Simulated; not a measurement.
# S on Ag(111): change of the work function

How does S on the fcc site change the work function of Ag(111) as the layer fills?

Program: an electronic-structure code. Level of theory: plane-wave DFT, PBE, built-in PAW. Results are calculated unless marked as measured.

### Step 1. The structure

The cell holds 4 atoms: 4 Ag. Cell: a = 2.892 Å, b = 2.892 Å, c = 25.084 Å, α = 90.0°, β = 90.0°, γ = 60.0°. Vacuum lies along c.

### Step 2. The clean slab

The bare slab comes first, as the zero from which every change is counted. The two lowest layers are held at bulk places and the upper ones relax. The dipole correction removes the false field that a one-sided slab makes across the periodic vacuum, so each face gets a flat vacuum level of its own.

input.yaml

```yaml
crystal:
  lattice:
    - [2.8920667351, 0.0, 0.0]
    - [1.4460333675, 2.504603262, 0.0]
    - [0.0, 0.0, 25.084087803]
  atoms:
    - { symbol: Ag, position: [0.0, 0.0, 0.3587931947] }
    - { symbol: Ag, position: [0.3333333333, 0.3333333333, 0.4529310649] }
    - { symbol: Ag, position: [0.6666666667, 0.6666666667, 0.5470689351] }
    - { symbol: Ag, position: [0.0, 0.0, 0.6412068053] }
kpoints:
  mp_grid: { grid: [12, 12, 1] }
hamiltonian:
  xc: pbe
scf:
  occupations: { method: fermi_dirac, width: 0.1 }
  convergence: { dr2_threshold: 1.0e-08 }
efield:
  axis: 3
  dipole_correction: true
  ramp_position: 0.97
  ramp_width: 0.06
relax:
  f_tol: 0.02
  max_steps: 60
  constraints: [{ sites: [0, 1] }]
output:
  write_potential: true
  write_density: true
  volumetric_format: npy
```

Started as:

```sh
dft run input.yaml --threads 4 --pin off --max-ram 16384MiB --backend cpu --events-out ev --progress --plain --runs-dir out
```

Numbers of over 12 decimals in the logs are rounded to 6 here.

What it wrote:

```text
Engine: dft, aarch64-unknown-linux-gnu
Pseudopotentials: kind: paw
Pseudopotential: Ag, paw, valence charge 19, recommended cutoff 420 eV (normal), Ag.paw
Functional definition: PBE
  parameter kappa = 0.804
  parameter beta = 0.066725
  exchange = pbe_x(kappa = kappa, mu = beta*pi^2/3)
  correlation = pbe_c(beta = beta)
Crystal: 4 atoms, lattice volume = 181.696 Å³
Basis set: ecut = 420 eV, 3551 PW (Γ), exchange–correlation on 40×40×360 points (8 copies of the dense FFT grid, shifted against one another)
Bands: 46, of which v1, the nominal top of the filled ones, is band 38 counted from 1 (37 counted from 0)
Symmetry: 6 space group operations
k-points: 19 of 144 (time reversal used)
Non-local potential: Ag, projectors of the file, l = 0: 3, l = 1: 2, l = 2: 2, l = 3: 1
PAW form: soft (Blöchl's): semilocal exchange-correlation on the pseudo side does not see the compensation charge
PAW one-centre angular grid: Ag, 590 points (default); XC on 64 Gauss nodes
Initial density: superposition of atomic densities (neutral atoms: chi_scale 0, normalization atom), corrected by the library's trained network
Initial wavefunctions: pseudopotential atomic-orbital guess
Functional: x = pbe(κ = 0.804, μ = 0.219515), c = pbe(β = 0.066725)
SCF iter   1: F=—  HF=-30361.536039 eV  |F-HF|=—  |Δ(HF+E_count)|=         —  Δρ=1.43e-3  dr2=2.13e-2  ethr=1.77e-3  p=0.000 e·Å  D=4.57e-14 V/Å  ΔV_dip=-0.00 eV  dr2_dipole=1.51e-9  V_vac-E_F(+/−)=4.39/4.39 eV  ⟨swp⟩=7.4  Hψ=3672  notcnv=0  defer=12
efield: sawtooth ramp at fractional position 0.9700 (set: `efield.ramp_position`, or a place that a band, a saddle search or an elastic batch's reference lends), width 0.0600; the density the first Hamiltonian is built on has a dipole p = 0.000 e·Å; the dipole correction subtracts the counter field D = 4.57e-14 V/Å, which shifts the + side's vacuum level by -0.00 eV against the − side's; the planar-averaged density in the ramp window peaks in size at 3.3e-6 e/Å³
preconditioner: auto → LDOS  [metal: Δε(μ)=0.132 eV  Ē_g=9.346 eV  σ=0.100 eV  W_gap=0.32  n_scr=18 (ndim 8)  ℏωp=18.3 eV  f_vac=0.583  D(μ)=0.82/eV (n_scr^D=6)  β→1.0]
SCF iter   2: F=—  HF=-30361.540494 eV  |F-HF|=—  |Δ(HF+E_count)|=   4.46e-3  Δρ=1.71e-3  dr2=1.09e-2  ethr=2.80e-5  p=-0.000 e·Å  D=-9.70e-6 V/Å  ΔV_dip=0.00 eV  dr2_dipole=2.60e-10  V_vac-E_F(+/−)=4.43/4.43 eV  ⟨swp⟩=2.2  Hψ=1740  notcnv=0  defer=25
SCF iter   3: F=—  HF=-30361.538916 eV  |F-HF|=—  |Δ(HF+E_count)|=   1.58e-3  Δρ=5.15e-4  dr2=3.95e-4  ethr=1.43e-5  p=-0.000 e·Å  D=-2.40e-6 V/Å  ΔV_dip=0.00 eV  dr2_dipole=6.36e-10  V_vac-E_F(+/−)=4.45/4.45 eV  ⟨swp⟩=2.0  Hψ=1312  notcnv=0  defer=25
SCF iter   4: F=—  HF=-30361.538833 eV  |F-HF|=—  |Δ(HF+E_count)|=   8.26e-5  Δρ=7.08e-5  dr2=1.22e-5  ethr=5.20e-7  p=-0.000 e·Å  D=-1.66e-6 V/Å  ΔV_dip=0.00 eV  dr2_dipole=2.09e-10  V_vac-E_F(+/−)=4.45/4.45 eV  ⟨swp⟩=3.2  Hψ=1672  notcnv=0  defer=25
SCF iter   5: F=—  HF=-30361.538818 eV  |F-HF|=—  |Δ(HF+E_count)|=   1.50e-5  Δρ=2.65e-5  dr2=1.77e-6  ethr=1.60e-8  p=-0.000 e·Å  D=-4.26e-8 V/Å  ΔV_dip=0.00 eV  dr2_dipole=2.43e-12  V_vac-E_F(+/−)=4.45/4.45 eV  ⟨swp⟩=2.6  Hψ=1527  notcnv=0  defer=25
SCF iter   6: F=—  HF=-30361.538866 eV  |F-HF|=—  |Δ(HF+E_count)|=   4.84e-5  Δρ=9.20e-6  dr2=1.40e-7  ethr=2.33e-9  p=0.000 e·Å  D=9.11e-8 V/Å  ΔV_dip=-0.00 eV  dr2_dipole=3.10e-13  V_vac-E_F(+/−)=4.46/4.46 eV  ⟨swp⟩=2.1  Hψ=1220  notcnv=0  defer=25
SCF iter   7: F=—  HF=-30361.538866 eV  |F-HF|=—  |Δ(HF+E_count)|=   3.56e-8  Δρ=3.14e-6  dr2=2.09e-8  ethr=1.84e-10  p=0.000 e·Å  D=3.63e-8 V/Å  ΔV_dip=-0.00 eV  dr2_dipole=4.86e-13  V_vac-E_F(+/−)=4.46/4.46 eV  ⟨swp⟩=2.4  Hψ=1593  notcnv=0  defer=25
SCF iter   8: F=-30361.538866 eV  HF=-30361.538866 eV  |F-HF|=2.70e-9  |Δ(HF+E_count)|=   5.37e-9  Δρ=6.78e-7  dr2=5.63e-10  ethr=1.32e-11  p=-0.000 e·Å  D=-3.59e-9 V/Å  ΔV_dip=0.00 eV  dr2_dipole=3.26e-14  V_vac-E_F(+/−)=4.46/4.46 eV  ⟨swp⟩=8.7  Hψ=5215  notcnv=0
SCF 1 converged in 8 iterations: F = -30361.538866 eV  dr2 = 5.63e-10
  greatest PAW one-centre occupation: 1.000 electrons in one spin orbital (limit 2), on the Ag atom at site 1 (counted from 0), in its partial waves of l = 0
relax step   1: F+E_penalty+E_count = -30361.53886649 eV  Δ(F+E_penalty+E_count) = +0.000e0 eV  max|allowed force component| = 1.394e-1 eV/Å  Δτ_max = 0.0000 Å  (8 SCF iters, accepted)
Initial density: handed on by an earlier stage of this run
Initial wavefunctions: those handed on with the density
iter 1 solved again at ethr=1.65e-5 eV; its pass at ethr=3.10e-3 eV (dr2=1.25e-2 eV) is discarded
SCF iter   1: F=—  HF=-30361.545693 eV  |F-HF|=—  |Δ(HF+E_count)|=         —  Δρ=2.56e-3  dr2=1.12e-2  ethr=1.65e-5  p=-0.000 e·Å  D=-2.39e-8 V/Å  ΔV_dip=0.00 eV  dr2_dipole=8.08e-5  V_vac-E_F(+/−)=4.45/4.45 eV  ⟨swp⟩=2.0  Hψ=3443  notcnv=0  defer=33
efield: sawtooth ramp at fractional position 0.9700 (set: `efield.ramp_position`, or a place that a band, a saddle search or an elastic batch's reference lends), width 0.0600; the density the first Hamiltonian is built on has a dipole p = -0.000 e·Å; the dipole correction subtracts the counter field D = -2.39e-8 V/Å, which shifts the + side's vacuum level by +0.00 eV against the − side's; the planar-averaged density in the ramp window peaks in size at 6.5e-7 e/Å³
preconditioner: auto → LDOS  [metal: Δε(μ)=0.209 eV  Ē_g=9.267 eV  σ=0.100 eV  W_gap=0.48  n_scr=18 (ndim 8)  ℏωp=18.3 eV  f_vac=0.579  D(μ)=0.92/eV (n_scr^D=6)  β→1.0]
SCF iter   2: F=—  HF=-30361.545710 eV  |F-HF|=—  |Δ(HF+E_count)|=   1.70e-5  Δρ=2.20e-3  dr2=1.62e-2  ethr=1.47e-5  p=0.001 e·Å  D=1.26e-3 V/Å  ΔV_dip=-0.03 eV  dr2_dipole=1.53e-3  V_vac-E_F(+/−)=4.40/4.43 eV  ⟨swp⟩=2.1  Hψ=1485  notcnv=0  defer=33
SCF iter   3: F=—  HF=-30361.542220 eV  |F-HF|=—  |Δ(HF+E_count)|=   3.49e-3  Δρ=4.16e-4  dr2=3.20e-4  ethr=1.47e-5  p=-0.002 e·Å  D=-1.87e-3 V/Å  ΔV_dip=0.05 eV  dr2_dipole=4.02e-5  V_vac-E_F(+/−)=4.49/4.44 eV  ⟨swp⟩=2.0  Hψ=1399  notcnv=0  defer=33
SCF iter   4: F=—  HF=-30361.542196 eV  |F-HF|=—  |Δ(HF+E_count)|=   2.40e-5  Δρ=2.30e-4  dr2=1.11e-4  ethr=4.21e-7  p=-0.001 e·Å  D=-1.01e-3 V/Å  ΔV_dip=0.03 eV  dr2_dipole=2.24e-7  V_vac-E_F(+/−)=4.47/4.44 eV  ⟨swp⟩=2.2  Hψ=1528  notcnv=0  defer=33
SCF iter   5: F=—  HF=-30361.542168 eV  |F-HF|=—  |Δ(HF+E_count)|=   2.84e-5  Δρ=3.25e-5  dr2=3.43e-6  ethr=1.46e-7  p=-0.001 e·Å  D=-1.14e-3 V/Å  ΔV_dip=0.03 eV  dr2_dipole=7.57e-7  V_vac-E_F(+/−)=4.47/4.44 eV  ⟨swp⟩=2.0  Hψ=1327  notcnv=0  defer=33
SCF iter   6: F=—  HF=-30361.542212 eV  |F-HF|=—  |Δ(HF+E_count)|=   4.44e-5  Δρ=1.26e-5  dr2=3.00e-7  ethr=4.51e-9  p=-0.001 e·Å  D=-1.17e-3 V/Å  ΔV_dip=0.03 eV  dr2_dipole=8.95e-9  V_vac-E_F(+/−)=4.47/4.44 eV  ⟨swp⟩=2.0  Hψ=1297  notcnv=0  defer=33
SCF iter   7: F=—  HF=-30361.542212 eV  |F-HF|=—  |Δ(HF+E_count)|=   9.42e-8  Δρ=3.85e-6  dr2=3.53e-8  ethr=3.94e-10  p=-0.001 e·Å  D=-1.17e-3 V/Å  ΔV_dip=0.03 eV  dr2_dipole=3.57e-12  V_vac-E_F(+/−)=4.47/4.44 eV  ⟨swp⟩=2.0  Hψ=1501  notcnv=0  defer=33
SCF iter   8: F=-30361.542212 eV  HF=-30361.542212 eV  |F-HF|=3.05e-9  |Δ(HF+E_count)|=   2.53e-8  Δρ=8.96e-7  dr2=1.20e-9  ethr=1.32e-11  p=-0.001 e·Å  D=-1.16e-3 V/Å  ΔV_dip=0.03 eV  dr2_dipole=2.29e-11  V_vac-E_F(+/−)=4.47/4.44 eV  ⟨swp⟩=9.0  Hψ=5321  notcnv=0
SCF 2 converged in 8 iterations: F = -30361.542212 eV  dr2 = 1.20e-9
relax step   2: F+E_penalty+E_count = -30361.54221216 eV  Δ(F+E_penalty+E_count) = -3.346e-3 eV  max|allowed force component| = 5.879e-2 eV/Å  Δτ_max = 0.1208 Å  (8 SCF iters, accepted)
SCF iter   1: F=—  HF=-30361.543977 eV  |F-HF|=—  |Δ(HF+E_count)|=         —  Δρ=9.71e-4  dr2=1.77e-3  ethr=2.01e-5  p=-0.001 e·Å  D=-1.16e-3 V/Å  ΔV_dip=0.03 eV  dr2_dipole=5.25e-5  V_vac-E_F(+/−)=4.48/4.45 eV  ⟨swp⟩=3.8  Hψ=2048  notcnv=0  defer=33
efield: sawtooth ramp at fractional position 0.9700 (set: `efield.ramp_position`, or a place that a band, a saddle search or an elastic batch's reference lends), width 0.0600; the density the first Hamiltonian is built on has a dipole p = -0.001 e·Å; the dipole correction subtracts the counter field D = -1.16e-3 V/Å, which shifts the + side's vacuum level by +0.03 eV against the − side's; the planar-averaged density in the ramp window peaks in size at 7.8e-7 e/Å³
preconditioner: auto → LDOS  [metal: Δε(μ)=0.206 eV  Ē_g=9.288 eV  σ=0.100 eV  W_gap=0.47  n_scr=18 (ndim 8)  ℏωp=18.3 eV  f_vac=0.581  D(μ)=0.89/eV (n_scr^D=6)  β→1.0]
SCF iter   2: F=—  HF=-30361.544031 eV  |F-HF|=—  |Δ(HF+E_count)|=   5.33e-5  Δρ=9.28e-4  dr2=2.53e-3  ethr=2.33e-6  p=-0.002 e·Å  D=-1.70e-3 V/Å  ΔV_dip=0.04 eV  dr2_dipole=3.84e-5  V_vac-E_F(+/−)=4.50/4.46 eV  ⟨swp⟩=2.7  Hψ=1897  notcnv=0  defer=33
SCF iter   3: F=—  HF=-30361.543457 eV  |F-HF|=—  |Δ(HF+E_count)|=   5.73e-4  Δρ=1.90e-4  dr2=6.10e-5  ethr=2.33e-6  p=-0.001 e·Å  D=-6.14e-4 V/Å  ΔV_dip=0.02 eV  dr2_dipole=4.87e-6  V_vac-E_F(+/−)=4.47/4.45 eV  ⟨swp⟩=2.0  Hψ=1396  notcnv=0  defer=33
SCF iter   4: F=—  HF=-30361.543444 eV  |F-HF|=—  |Δ(HF+E_count)|=   1.35e-5  Δρ=8.92e-5  dr2=1.40e-5  ethr=8.03e-8  p=-0.001 e·Å  D=-8.67e-4 V/Å  ΔV_dip=0.02 eV  dr2_dipole=8.57e-9  V_vac-E_F(+/−)=4.47/4.45 eV  ⟨swp⟩=2.5  Hψ=1546  notcnv=0  defer=33
SCF iter   5: F=—  HF=-30361.543441 eV  |F-HF|=—  |Δ(HF+E_count)|=   2.96e-6  Δρ=1.46e-5  dr2=9.74e-7  ethr=1.84e-8  p=-0.001 e·Å  D=-8.27e-4 V/Å  ΔV_dip=0.02 eV  dr2_dipole=2.55e-7  V_vac-E_F(+/−)=4.47/4.45 eV  ⟨swp⟩=2.0  Hψ=1332  notcnv=0  defer=33
SCF iter   6: F=—  HF=-30361.543462 eV  |F-HF|=—  |Δ(HF+E_count)|=   2.13e-5  Δρ=4.76e-6  dr2=6.36e-8  ethr=1.28e-9  p=-0.001 e·Å  D=-8.00e-4 V/Å  ΔV_dip=0.02 eV  dr2_dipole=9.83e-9  V_vac-E_F(+/−)=4.47/4.45 eV  ⟨swp⟩=2.0  Hψ=1200  notcnv=0  defer=33
SCF iter   7: F=—  HF=-30361.543462 eV  |F-HF|=—  |Δ(HF+E_count)|=   2.79e-8  Δρ=1.89e-6  dr2=1.05e-8  ethr=1.32e-11  p=-0.001 e·Å  D=-7.97e-4 V/Å  ΔV_dip=0.02 eV  dr2_dipole=1.56e-11  V_vac-E_F(+/−)=4.47/4.45 eV  ⟨swp⟩=9.1  Hψ=5612  notcnv=0
SCF iter   8: F=-30361.543462 eV  HF=-30361.543462 eV  |F-HF|=1.14e-9  |Δ(HF+E_count)|=   4.16e-9  Δρ=4.66e-7  dr2=2.72e-10  ethr=1.32e-11  p=-0.001 e·Å  D=-7.96e-4 V/Å  ΔV_dip=0.02 eV  dr2_dipole=1.28e-13  V_vac-E_F(+/−)=4.47/4.45 eV  ⟨swp⟩=8.2  Hψ=5047  notcnv=0
SCF 3 converged in 8 iterations: F = -30361.543462 eV  dr2 = 2.72e-10
relax step   3: F+E_penalty+E_count = -30361.54346218 eV  Δ(F+E_penalty+E_count) = -1.250e-3 eV  max|allowed force component| = 3.526e-3 eV/Å  Δτ_max = 0.0437 Å  (8 SCF iters, accepted)
NSCF: frozen V_eff on 19 k-points
the band table was solved once a step of the walk had ended and its energy, with any forces and stress, was formed, with the checks that follow a solve (4634 applications of the Hamiltonian). They found nothing against the state; the energy, forces and stress were not computed again (output.eigenvalues in the input reference)
SCF converged after 8 iterations
Free energy (F): -30361.543462 eV
Harris-Foulkes:  -30361.543462 eV  (|F-HF|=1.14e-9)
Internal energy: -30361.511446 eV  (E = F + TS)
E sigma→0 (E₀):  -30361.527454 eV
Entropy (-TS):   -0.032016 eV (-8.004 meV/atom)
Fermi energy:    3.774940 eV
Dipole field:    D = -0.000797 V/Å  (p = -0.000800 e·Å, saw-weighted, corrected)
Work function:   Φ+ = 4.4694 eV   Φ− = 4.4494 eV
Levels:          The Fermi level and band energies are counted from a zero that moves with the ramp; work functions are not
--- Per-component energies (eV) ---
  E_band       = -1960.547772
  E_kinetic    = 2109.099074
  E_local      = -128020.276721  (includes V_loc(G=0)·N_el)
  E_nonlocal   = 320.756909
  E_hartree    = 63107.808712
  E_xc         = -738.272181
  E_vxc        = -937.843934  (∫ρ·V_xc dr)
  E_paw        = -15609.056264  (= ΣΔE_a)
  E_vpaw       = -1647.903651  (= ΣTr[D̂ρ^β])
  E_aug_tail   = 0.001306  (compensation charges beyond the density's cutoff)
  E_efield     = 0.000000  (sawtooth field / dipole correction)
  E_vefield    = 0.001582  (∫n·V_field dr)
  E_ewald      = 48468.427718
  E_smearing   = -0.032016  (= −TS)
  E_closure    = -0.000000  (closes the sum)
  Σ components = -30361.543462   (vs F -30361.543462, Δ=0.00e0)
--- Forces (eV/Å), atoms counted from 1 ---
  atom   1  Ag    -0.00000000     0.00000000    -0.13252267
  atom   2  Ag     0.00000000    -0.00000000     0.12981901
  atom   3  Ag    -0.00000000    -0.00000000     0.00352623
  atom   4  Ag    -0.00000000     0.00000000    -0.00082127
  max |Σ_I F_I| component: 1.31e-6 eV/Å
--- Band table (eV; the first three rows and the last of 19) ---
  k-point 0: bands = [... 34 lower, 0.3804, 0.4880, 0.4880, 0.7234, 0.7234, 2.7357, 3.9494, 7.7601, ... 4 higher]
  k-point 1: bands = [... 34 lower, 0.3192, 0.4035, 0.4876, 0.7293, 1.0045, 3.0032, 4.3438, 7.8970, ... 4 higher]
  k-point 2: bands = [... 34 lower, 0.1786, 0.4121, 0.4831, 0.7430, 1.5725, 3.6517, 5.3129, 8.3086, ... 4 higher]
  k-point 18: bands = [... 34 lower, 0.6631, 0.6714, 7.1502, 7.3285, 7.3357, 8.0731, 8.0825, 8.4313, ... 4 higher]
--- Relaxed structure (3 steps of the walk, 3 accepted, 0 SCFs on fresh bases) ---
  F+E_penalty+E_count = -30361.54346218 eV   max|allowed force component| = 3.526e-3 eV/Å
  atoms:
    - { symbol: Ag, position: [0.0, 0.0, 0.3587931947] }
    - { symbol: Ag, position: [0.333333, 0.333333, 0.452931] }
    - { symbol: Ag, position: [0.666667, 0.666667, 0.548158] }
    - { symbol: Ag, position: [2.5445411143007138e-18, -1.1400014308197316e-18, 0.644283] }
```

Run time: 11 s. Hardware: 4 threads of Arm Neoverse V1, shared host; peak memory 0.51 GiB; 41 s of CPU time.

Step by step:

| step | energy less that of the first step (eV) | largest force component (eV/Å) |
| --- | --- | --- |
| 1 | 0.0000 | 0.1394 |
| 2 | -0.0033 | 0.0588 |
| 3 | -0.0046 | 0.0035 |

Forces are held to the 6 operations that the run works with; a distortion that breaks them can't arise in this run.

The atoms that moved most (Å):

| atom | dx | dy | dz | length |
| --- | --- | --- | --- | --- |
| Ag4 | 0.000 | 0.000 | 0.077 | 0.077 |
| Ag3 | 0.000 | 0.000 | 0.027 | 0.027 |

Final coordinates:

```xyz
4
Lattice="2.8921 0.0000 0.0000 1.4460 2.5046 0.0000 0.0000 0.0000 25.0841" Properties=species:S:1:pos:R:3
Ag    0.0000    0.0000    9.0000
Ag    1.4460    0.8349   11.3614
Ag    2.8921    1.6697   13.7500
Ag    0.0000    0.0000   16.1612
```

Numbers from this step:

- energy at zero smearing: -30361.5275 eV
- work function, upper face: 4.469 eV
- dipole along the normal: -8.00e-4 e·Å

Running mean over 2.361 Å of the planar mean; the ramp of the sawtooth is left out. Electron's electrostatic potential energy less the Fermi level against z:

| z (Å) | electron's electrostatic potential energy less the Fermi level (eV) |
| --- | --- |
| 3.5 | 4.45 |
| 4.0 | 4.45 |
| 4.5 | 4.45 |
| 5.0 | 4.44 |
| 5.5 | 4.43 |
| 6.0 | 4.38 |
| 6.5 | 4.19 |
| 7.0 | 3.48 |
| 7.5 | 1.20 |
| 8.0 | -2.25 |
| 8.5 | -4.95 |
| 9.0 | -5.85 |
| 9.5 | -6.00 |
| 10.0 | -6.03 |
| 10.5 | -6.04 |
| 11.0 | -6.05 |
| 11.5 | -6.03 |
| 12.0 | -5.92 |
| 12.5 | -5.85 |
| 13.0 | -5.89 |
| 13.5 | -5.99 |
| 14.0 | -5.97 |
| 14.5 | -5.78 |
| 15.0 | -5.68 |
| 15.5 | -5.78 |
| 16.0 | -5.86 |
| 16.5 | -5.38 |
| 17.0 | -3.28 |
| 17.5 | 0.148 |
| 18.0 | 2.97 |
| 18.5 | 4.08 |
| 19.0 | 4.36 |
| 19.5 | 4.44 |
| 20.0 | 4.46 |
| 20.5 | 4.47 |
| 21.0 | 4.47 |
| 21.5 | 4.47 |
| 22.0 | 4.47 |

The relaxation took 3 steps and lowered the energy by 0.0046 eV; the largest force on the free atoms ends at 0.0035 eV/Å.

The work function of the upper face is 4.47 eV.

(Part 1 of 4 ends here.)

[Logs are printed without paths, hosts, clocks, repeated set-up lines and the standing remarks that a program may print on its own settings, such as how far it seeks lower states.]

[Hosts, paths, dates, database ids (printed as entryN), source tags and the programs' standing remarks are cut or masked in the printed files.]

[Maps of the electrostatic potential energy from the program leave out the sawtooth potential of an applied field or a dipole correction, so their vacuum need not be flat; planar profiles and work functions include it.]
